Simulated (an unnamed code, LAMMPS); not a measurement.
# A ladder of settings on Zn39S26Se13 with crystalline order left by the classical run (78 atoms), part 2 of 3

One fixed geometry of Zn39S26Se13 with crystalline order left by the classical run (78 atoms) is solved on a ladder of settings. A setting counts as converged where the r.m.s. difference of forces stays under 1 % of the r.m.s. force.

unnamed code; Kohn-Sham DFT, PBE, PAW (set soft_2, large core), plane waves.

The cell: 39 Zn, 26 S and 13 Se. The quench rate of 10 K/ps far exceeds what a furnace or splat quench reaches. The network of bonds at the start is that of the classical potential that made the cell. Only the Γ point is sampled in the main run, in a cell whose shortest periodic width is 12 Å.

So far. Step 3 (Plane-wave single point): The r.m.s. force component of 0.29 eV/Å and the pressure of 0.90 GPa set the scale for the differences below.

## Step 4: JTH PAW set (1080 eV)

Another set of potentials is tried, to see how much of the result hangs on them. Both sets freeze the same number of core electrons. Besides, the cutoff goes from 420 to 1080 eV.

This step: Kohn-Sham DFT, PBE, PAW (jth set), plane waves (unnamed code).

The input, input.yaml:

```yaml
crystal:
  lattice:
    - [11.8, 0.0, 0.0]
    - [0.0, 11.8, 0.0]
    - [0.0, 0.0, 11.8]
  atoms:
    [... the 78 atom lines of step 3 ...]
kpoints:
  mp_grid: { grid: [1, 1, 1] }
hamiltonian:
  xc: pbe
  pseudopotentials: { kind: paw, source: jth }
scf:
  occupations: { method: gaussian, width: 0.05 }
output:
  forces: true
  stress: true
  populations: true
  dos:
    method: { smearing: { sigma: 0.08 } }
    de: 0.1
    projected: { site_lists: { S: [S], Se: [Se], Zn: [Zn] } }
  eigenvalues: true
```

Started as:

```
> dft run input.yaml --threads 8 --pin off --max-ram 15872MiB --backend cpu --events-out ev --progress --plain --runs-dir out
```

Numbers of over 12 decimals in the logs are rounded to 6 here.

The program printed:

```text
Warning: <dir> the checks of this Zn dataset prove no rule for summing its radial tables, as where they were carried onto another mesh than they were made on, and Gregory's rule is taken, under which a leading mesh point left out moves its sums only by what lay on the interval it spanned. [...]
Warning: <dir> the checks of this S dataset prove no rule for summing its radial tables, as where they were carried onto another mesh than they were made on, and Gregory's rule is taken, under which a leading mesh point left out moves its sums only by what lay on the interval it spanned. [...]
Warning: <dir> the checks of this Se dataset prove no rule for summing its radial tables, as where they were carried onto another mesh than they were made on, and Gregory's rule is taken, under which a leading mesh point left out moves its sums only by what lay on the interval it spanned. [...]
Zn: the atomic-orbital manifold (DFT+U, Löwdin projections, local orbitals and cRPA, Wannier's trial orbitals, embedding regions) does not hold these wavefunctions of the record as the file stores them: 0S (norm 16.808163, read as unbound), 0P (norm 5.918536, [...]
[...]
Crystal: 78 atoms, lattice volume = 1643.032 Å³
Basis set: ecut = 1080 eV, 132307 PW (Γ), exchange–correlation on 320×320×320 points (8 copies of the dense FFT grid, shifted against one another)
Bands: 429, of which v1, the nominal top of the filled ones, is band 351 counted from 1 (350 counted from 0)
Symmetry: 1 space group operations
[...]
k-points: 1
[...]
SCF iter   1: F=—  HF=-186377.558336 eV  |F-HF|=—  |Δ(HF+E_count)|=         —  Δρ=4.13e-2  dr2=2.64e1  ethr=3.10e-3  ⟨swp⟩=13.0  Hψ=3457  notcnv=0  defer=45
[...]
SCF iter  13: F=—  HF=-186372.074123 eV  |F-HF|=—  |Δ(HF+E_count)|=   4.24e-7  Δρ=2.53e-6  dr2=2.72e-7  ethr=1.42e-11  ⟨swp⟩=26.0  Hψ=4285  notcnv=0
SCF iter  14: F=-186372.074123 eV  HF=-186372.074123 eV  |F-HF|=1.75e-10  |Δ(HF+E_count)|=   2.21e-9  Δρ=9.48e-7  dr2=3.13e-8  ethr=1.42e-11  ⟨swp⟩=4.0  Hψ=1876  notcnv=0
SCF 1 converged in 14 iterations: F = -186372.074123 eV  dr2 = 3.13e-8
[...]
SCF converged after 14 iterations
Free energy (F): -186372.074123 eV
[...]
Internal energy: -186372.023455 eV  (E = F + TS)
E sigma→0 (E₀):  -186372.048789 eV
Entropy (-TS):   -0.050668 eV (-0.650 meV/atom)
Fermi energy:    6.519082 eV
[...]
Σ components = -186372.074123   (vs F -186372.074123, Δ=0.00e0)
--- Forces (eV/Å), atoms counted from 1 ---
  atom   1  Zn     0.39180700    -0.07651899     0.96956310
  atom   2  Zn    -0.19926501    -0.37668083    -0.53290192
  atom   3  Zn     0.09433685     0.02528910    -0.14945915
  atom   4  Zn     0.11612323    -0.03530064     0.00312085
[...]
atom  78  Se     0.10977830     0.01886027     0.10732604
  max |Σ_I F_I| component: 9.72e-6 eV/Å
--- Stress (GPa, compression-positive) ---
        2.317242       0.045347       0.052413
        0.045347      -2.356250       0.011758
        0.052413       0.011758       2.582390
  P = ⅓ Tr σ = 0.8478 GPa (8.478 kbar)
--- Band table (eV) ---
[...]
--- Löwdin populations: 78 sites ---
  site symbol       q [e]
     0     Zn     10.8934
     1     Zn     10.7531
     2     Zn     10.7614
[...]
77     Se      7.0085
  spilling = 0.012001 (of n_electrons = 702.000000)
```

It took 85 s on 8 threads of Arm Neoverse V1, shared host; peak memory 10 GiB; 11 min of CPU time.

Notices of the run: radial quadrature taken.

Keys that differ from the reference: hamiltonian.pseudopotentials.core removed and hamiltonian.pseudopotentials.source = "jth".

Forces differ from the reference by 2.6 meV/Å r.m.s., 0.89 % of their size; the pressure by -0.050 GPa. It took 85 s and 14 cycles; the reference's time can't be set against it, since the two runs asked for unlike analyses.

## Step 5: K-mesh 2×2×2

Large cells are often run on few k-points; this run checks whether the reference had enough.

This step: Kohn-Sham DFT, PBE, PAW (set soft_2, large core), plane waves (unnamed code).

input.yaml, the sections that differ from step 4:

```yaml
kpoints:
  mp_grid: { grid: [2, 2, 2] }
hamiltonian:
  xc: pbe
  pseudopotentials: { kind: paw, core: large }
output:
  forces: true
  stress: true
  populations: true
  dos:
    method: { smearing: { sigma: 0.1 } }
    de: 0.1
    projected: { site_lists: { S: [S], Se: [Se], Zn: [Zn] } }
  eigenvalues: true
# crystal, scf: as in step 4
```

The program printed:

```text
[...]
Crystal: 78 atoms, lattice volume = 1643.032 Å³
Basis set: ecut = 420 eV, 31967 PW (Γ), exchange–correlation on 160×160×160 points (8 copies of the dense FFT grid, shifted against one another)
Bands: 429, of which v1, the nominal top of the filled ones, is band 351 counted from 1 (350 counted from 0)
Symmetry: 1 space group operations
[...]
k-points: 8
[...]
SCF iter   1: F=—  HF=-186469.121494 eV  |F-HF|=—  |Δ(HF+E_count)|=         —  Δρ=3.76e-2  dr2=1.53e1  ethr=3.10e-3  ⟨swp⟩=7.9  Hψ=14527  notcnv=0  defer=304
[...]
SCF iter  18: F=—  HF=-186465.269584 eV  |F-HF|=—  |Δ(HF+E_count)|=   7.81e-8  Δρ=2.18e-6  dr2=1.65e-7  ethr=5.98e-11  ⟨swp⟩=2.4  Hψ=5367  notcnv=0  defer=567
SCF iter  19: F=-186465.269584 eV  HF=-186465.269584 eV  |F-HF|=5.74e-8  |Δ(HF+E_count)|=   1.37e-8  Δρ=9.51e-7  dr2=8.86e-8  ethr=1.42e-11  ⟨swp⟩=15.6  Hψ=21466  notcnv=0
SCF 1 converged in 19 iterations: F = -186465.269584 eV  dr2 = 8.86e-8
[...]
SCF converged after 19 iterations
Free energy (F): -186465.269584 eV
[...]
Internal energy: -186465.254964 eV  (E = F + TS)
E sigma→0 (E₀):  -186465.262274 eV
Entropy (-TS):   -0.014620 eV (-0.187 meV/atom)
Fermi energy:    5.907380 eV
[...]
Σ components = -186465.269584   (vs F -186465.269584, Δ=0.00e0)
--- Forces (eV/Å), atoms counted from 1 ---
  atom   1  Zn     0.44430776    -0.00356406     1.09987967
  atom   2  Zn    -0.16972676    -0.37935363    -0.59406278
  atom   3  Zn     0.09167016     0.01233354    -0.16487501
  atom   4  Zn     0.09028752    -0.04841375    -0.02823435
[...]
atom  78  Se     0.09955650     0.02100877     0.14546162
  max |Σ_I F_I| component: 4.26e-6 eV/Å
--- Stress (GPa, compression-positive) ---
        2.435427       0.061839       0.015248
        0.061839      -2.186489      -0.038629
        0.015248      -0.038629       2.560002
  P = ⅓ Tr σ = 0.9363 GPa (9.363 kbar)
--- Band table (eV; the first three rows and the last of 8) ---
[...]
--- Löwdin populations: 78 sites ---
  site symbol       q [e]
     0     Zn     10.8914
     1     Zn     10.7469
     2     Zn     10.7327
[...]
77     Se      7.0520
  spilling = 0.011348 (of n_electrons = 702.000000)
```

The job ended after 4.4 min (8 threads; peak memory 12 GiB).

The program notes that it cut back its work space to fit the memory limit.

Forces differ from the reference by 38 meV/Å r.m.s., 13 % of their size, far over a tolerance of 1 %; the energy by -4.0 meV/atom and the pressure by +0.038 GPa. It took 4.4 min and 19 cycles; the reference's time can't be set against it, since the two runs asked for unlike analyses. This is the tighter run, so the reference isn't converged in this setting (nor is this run shown to be).

## Step 6: Cutoff 200 eV

A lower cutoff means fewer plane waves; the question is what that does to the forces. It goes from 420 to 200 eV.

Edit input.yaml of step 5 so:

```diff
@@ -8,3 +8,3 @@
 kpoints:
-  mp_grid: { grid: [2, 2, 2] }
+  mp_grid: { grid: [1, 1, 1] }
 hamiltonian:
@@ -23 +23,3 @@
   eigenvalues: true
+basis:
+  ecutwfc: "200 eV"
```

The program printed:

```text
Warning: basis.ecutwfc = 200 eV is below the records' recommended 420 eV, and the density's cutoff is lower with it unless basis.ecutrho_ratio is high enough to keep the records' density cutoff: compare with a run at a higher cutoff
[...]
Crystal: 78 atoms, lattice volume = 1643.032 Å³
Basis set: ecut = 200 eV, 10635 PW (Γ), exchange–correlation on 120×120×120 points (8 copies of the dense FFT grid, shifted against one another)
Bands: 429, of which v1, the nominal top of the filled ones, is band 351 counted from 1 (350 counted from 0)
Symmetry: 1 space group operations
[...]
k-points: 1
[...]
SCF iter   1: F=—  HF=-186254.060801 eV  |F-HF|=—  |Δ(HF+E_count)|=         —  Δρ=3.95e-2  dr2=1.84e1  ethr=3.10e-3  ⟨swp⟩=6.0  Hψ=1841  notcnv=0  defer=52
[...]
SCF iter  26: F=-186202.828556 eV  HF=-186202.828556 eV  |F-HF|=2.82e-8  |Δ(HF+E_count)|=   1.35e-8  Δρ=1.04e-6  dr2=5.19e-8  ethr=1.42e-11  ⟨swp⟩=16.0  Hψ=2277  notcnv=0
SCF 1 converged in 26 iterations: F = -186202.828556 eV  dr2 = 5.19e-8
[...]
SCF converged after 26 iterations
Free energy (F): -186202.828556 eV
[...]
Internal energy: -186202.782224 eV  (E = F + TS)
E sigma→0 (E₀):  -186202.805390 eV
Entropy (-TS):   -0.046332 eV (-0.594 meV/atom)
Fermi energy:    5.764638 eV
[...]
--- Forces (eV/Å), atoms counted from 1 ---
  atom   1  Zn     0.41642843    -0.02507446     1.09706932
  atom   2  Zn    -0.30878922    -0.43213804    -0.56938981
  atom   3  Zn     0.18536883     0.09351724    -0.20194297
  atom   4  Zn     0.26338386    -0.04939315     0.01461451
  atom   5  Zn    -0.18857184    -0.20264784     0.06902125
  atom   6  Zn    -0.36842188     0.06127529    -0.10807344
  atom   7  Zn    -0.57719527    -0.43670106     0.31466607
  atom   8  Zn     0.07338312    -0.26604379    -0.06561482
  atom   9  Zn    -0.02587635     0.27631985     0.05904641
  atom  10  Zn    -0.47538996    -0.39975821    -0.63591295
  atom  11  Zn     0.56342919    -0.09447750    -0.19167581
  atom  12  Zn    -0.06604855     0.20204171    -0.08409663
  atom  13  Zn    -0.19970505    -0.13087704     0.09467584
  atom  14  Zn     0.20436132    -0.49230760     0.69891442
[...]
atom  77  Se    -0.00152609     0.00750629     0.10722001
  atom  78  Se     0.11237113     0.00991958     0.13528880
  max |Σ_I F_I| component: 3.82e-5 eV/Å
--- Stress (GPa, compression-positive) ---
        2.747867       0.013556      -0.026674
        0.013556      -2.091845      -0.008019
       -0.026674      -0.008019       2.992664
  P = ⅓ Tr σ = 1.2162 GPa (12.162 kbar)
--- Band table (eV) ---
[...]
--- Löwdin populations: 78 sites ---
  site symbol       q [e]
     0     Zn     10.8776
     1     Zn     10.7347
     2     Zn     10.7196
[...]
77     Se      7.0612
  spilling = 0.011499 (of n_electrons = 702.000000)
```

Run time: 13 s. Hardware: 8 threads; peak memory 1.1 GiB; 94 s of CPU time.

The program notes that the cutoff lies under the one recommended for these potentials.

Forces differ from the reference by 52 meV/Å r.m.s., 18 % of their size, far over a tolerance of 1 %; the energy by +3361 meV/atom and the pressure by +0.32 GPa. The setting is coarser than the default on purpose.

## Step 7: Support functions low

The cell is solved in localised support functions.

This step: Kohn-Sham DFT, PBE, PAW (set soft_2, large core), localised support functions (low) (unnamed code).

Edit input.yaml of step 6 so:

```diff
@@ -14,2 +14,4 @@
   occupations: { method: gaussian, width: 0.05 }
+  eigensolver: { kind: { support_functions: { accuracy: low } } }
+  max_iter: 150
 output:
@@ -23,3 +25 @@
   eigenvalues: true
-basis:
-  ecutwfc: "200 eV"
```

The program printed:

```text
Warning: scf.eigensolver.kind.support_functions: disabling space-group detection — the functions' gradient is summed over unrotated k-points, so no spatial operation reduces the k-mesh or symmetrises the density; time reversal is kept, so that k and −k are solved as one point where they differ and the mesh holds both, and exact exchange and, on two spinor components, a DFT+U term hold to it where the run has them: [...]
settings of this run that can trade accuracy for cost: scf.eigensolver.kind.support_functions; scf.eigensolver.kind.support_functions.accuracy: low [...]
[...]
Crystal: 78 atoms, lattice volume = 1643.032 Å³
Basis set: ecut = 420 eV, 31967 PW (Γ), exchange–correlation on 160×160×160 points (8 copies of the dense FFT grid, shifted against one another)
Bands: 422, of which v1, the nominal top of the filled ones, is band 351 counted from 1 (350 counted from 0)
Symmetry: 1 space group operations
k-points: 1
[...]
SCF iter   1: F=—  HF=-186404.652085 eV  |F-HF|=—  |Δ(HF+E_count)|=         —  Δρ=5.18e-2  dr2=4.33e1  ethr=1.00e-1
[...]
SCF iter  14: F=—  HF=-186465.033082 eV  |F-HF|=—  |Δ(HF+E_count)|=   5.50e-3  Δρ=4.50e-5  dr2=2.13e-5  ethr=4.46e-9  κ⁻¹=7.0e-6(r=7)
SCF iter  15: F=-186465.037580 eV  HF=-186465.037592 eV  |F-HF|=1.24e-5  |Δ(HF+E_count)|=   4.51e-3  Δρ=2.76e-5  dr2=8.21e-6  ethr=3.03e-9
SCF 1 converged in 15 iterations: F = -186465.103224 eV  dr2 = 8.21e-6
[...]
output.dos: on the support functions the solved levels are converged up to 4.575 eV from the Fermi level, so that the curves end at 3.953 eV, below the run's highest bands: a larger scf.n_extra_bands or scf.max_iter (beside forces or a stress its default or more) can extend them
SCF converged after 15 iterations
Stability not checked: this state was not tested for a lower state beside it, because the mixer in use, unlike msr1, does not test its closes by its own steps (another_mixer; see scf.mixing.algorithm and scf.lower_state_search)
Free energy (F): -186465.103224 eV
[...]
Internal energy: -186465.052931 eV  (E = F + TS)
E sigma→0 (E₀):  -186465.078077 eV
Entropy (-TS):   -0.050293 eV (-0.645 meV/atom)
Fermi energy:    5.899107 eV
[...]
Σ components = -186465.103224   (vs F -186465.103224, Δ=0.00e0)
--- Forces (eV/Å), atoms counted from 1 ---
  atom   1  Zn     0.39245448    -0.07845472     0.97216987
  atom   2  Zn    -0.19425599    -0.37615152    -0.53760793
  atom   3  Zn     0.09004650     0.02211594    -0.14800450
  atom   4  Zn     0.11050731    -0.03496831    -0.00095665
[...]
atom  78  Se     0.10868396     0.01807663     0.10707062
  max |Σ_I F_I| component: 2.67e-3 eV/Å
--- Stress (GPa, compression-positive) ---
        2.375814       0.045111       0.050360
        0.045112      -2.292051       0.010504
        0.050361       0.010504       2.632345
  P = ⅓ Tr σ = 0.9054 GPa (9.054 kbar)
--- Band table (eV) ---
[...]
--- Löwdin populations: 78 sites ---
  site symbol       q [e]
     0     Zn     10.8931
     1     Zn     10.7452
     2     Zn     10.7314
[...]
77     Se      7.0505
  spilling = 0.011361 (of n_electrons = 702.000000)
[...]
```

Elapsed: 1.8 min, on 8 threads; peak memory 2.8 GiB; 14 min of CPU time.

The program notes that the band table was not solved further than the SCF left it and it switched symmetry off.

Keys that differ from the reference: support_functions.accuracy = "low" and scf.max_iter = 150.

Forces differ from the reference by 0.46 meV/Å r.m.s., 0.16 % of their size, well within a tolerance of 1 %; the energy by -1.9 meV/atom. It took 1.8 min and 15 cycles; the reference's time can't be set against it, since the two runs asked for unlike analyses.

## Step 8: Functional r2SCAN (small core, 500 eV)

The meta-GGA r2SCAN uses the kinetic energy density as well as the density and its gradient. Besides, the potentials change from large to small cores and the cutoff goes from 420 to 500 eV.

This step: Kohn-Sham DFT, r2SCAN, PAW (set soft_2), plane waves (unnamed code).

input.yaml, the sections that differ from step 7:

```yaml
hamiltonian:
  xc: r2scan
scf:
  occupations: { method: gaussian, width: 0.05 }
# crystal, kpoints, output: as in step 7
```

The program printed:

```text
[...]
Crystal: 78 atoms, lattice volume = 1643.032 Å³
Basis set: ecut = 500 eV, 41851 PW (Γ), exchange–correlation on 360×360×360 points (64 copies of the dense FFT grid, shifted against one another)
Bands: 500, of which v1, the nominal top of the filled ones, is band 416 counted from 1 (415 counted from 0)
Symmetry: 1 space group operations
[...]
k-points: 1
[...]
SCF iter   1: F=—  HF=-224531.878126 eV  |F-HF|=—  |Δ(HF+E_count)|=         —  Δρ=1.52e-2  dr2=3.32e0  dr2_τ=2.43e-1  ethr=1.77e-3  ⟨swp⟩=6.0  Hψ=2059  notcnv=0  defer=29
[...]
SCF iter  25: F=—  HF=-224531.505396 eV  |F-HF|=—  |Δ(HF+E_count)|=   6.66e-9  Δρ=1.63e-6  dr2=1.19e-7  dr2_τ=3.26e-10  ethr=3.30e-11  ⟨swp⟩=2.0  Hψ=734  notcnv=0  defer=77
SCF iter  26: F=-224531.505396 eV  HF=-224531.505396 eV  |F-HF|=3.54e-8  |Δ(HF+E_count)|=   2.24e-8  Δρ=1.10e-6  dr2=6.35e-8  dr2_τ=1.54e-10  ethr=1.20e-11  ⟨swp⟩=12.0  Hψ=2285  notcnv=0
SCF 1 converged in 26 iterations: F = -224531.505396 eV  dr2 = 6.35e-8
[...]
SCF converged after 26 iterations
Free energy (F): -224531.505396 eV
[...]
Internal energy: -224531.459971 eV  (E = F + TS)
E sigma→0 (E₀):  -224531.482683 eV
Entropy (-TS):   -0.045424 eV (-0.582 meV/atom)
Fermi energy:    6.153115 eV
[...]
Σ components = -224531.505396   (vs F -224531.505396, Δ=0.00e0)
--- Forces (eV/Å), atoms counted from 1 ---
  atom   1  Zn     0.46774957     0.07169876     1.18617620
  atom   2  Zn    -0.17407926    -0.33968688    -0.61121769
  atom   3  Zn     0.07169468    -0.00111951    -0.15103611
  atom   4  Zn     0.06309295    -0.04871373    -0.03818186
[...]
atom  78  Se     0.10941188     0.02269199     0.12411800
  max |Σ_I F_I| component: 2.53e-5 eV/Å
--- Stress (GPa, compression-positive) ---
        0.390465       0.051056       0.029462
        0.051056      -4.767031      -0.006081
        0.029462      -0.006081       0.577929
  P = ⅓ Tr σ = -1.2662 GPa (-12.662 kbar)
--- Band table (eV) ---
[...]
--- Löwdin populations: 78 sites ---
  site symbol       q [e]
     0     Zn     10.8613
     1     Zn     10.7191
     2     Zn     10.7156
[...]
77     Se     17.0870
  spilling = 0.009108 (of n_electrons = 832.000000)
```

It took 93 s on 8 threads; peak memory 5.1 GiB; 12 min of CPU time.

Keys that differ from the reference: hamiltonian.pseudopotentials.core removed, hamiltonian.pseudopotentials.kind removed and hamiltonian.xc = "r2scan".

Forces differ from the reference by 61 meV/Å r.m.s., 21 % of their size; the pressure by -2.2 GPa. It took 93 s and 26 cycles; the reference's time can't be set against it, since the two runs asked for unlike analyses.

(Continued in part 3 of 3.)

[Logs are printed without paths, hosts, clocks, repeated set-up lines and the standing remarks that a program may print on its own settings, such as how far it seeks lower states.]

[Hosts, paths, dates, database ids (printed as entryN), source tags and the programs' standing remarks are cut or masked in the printed files.]
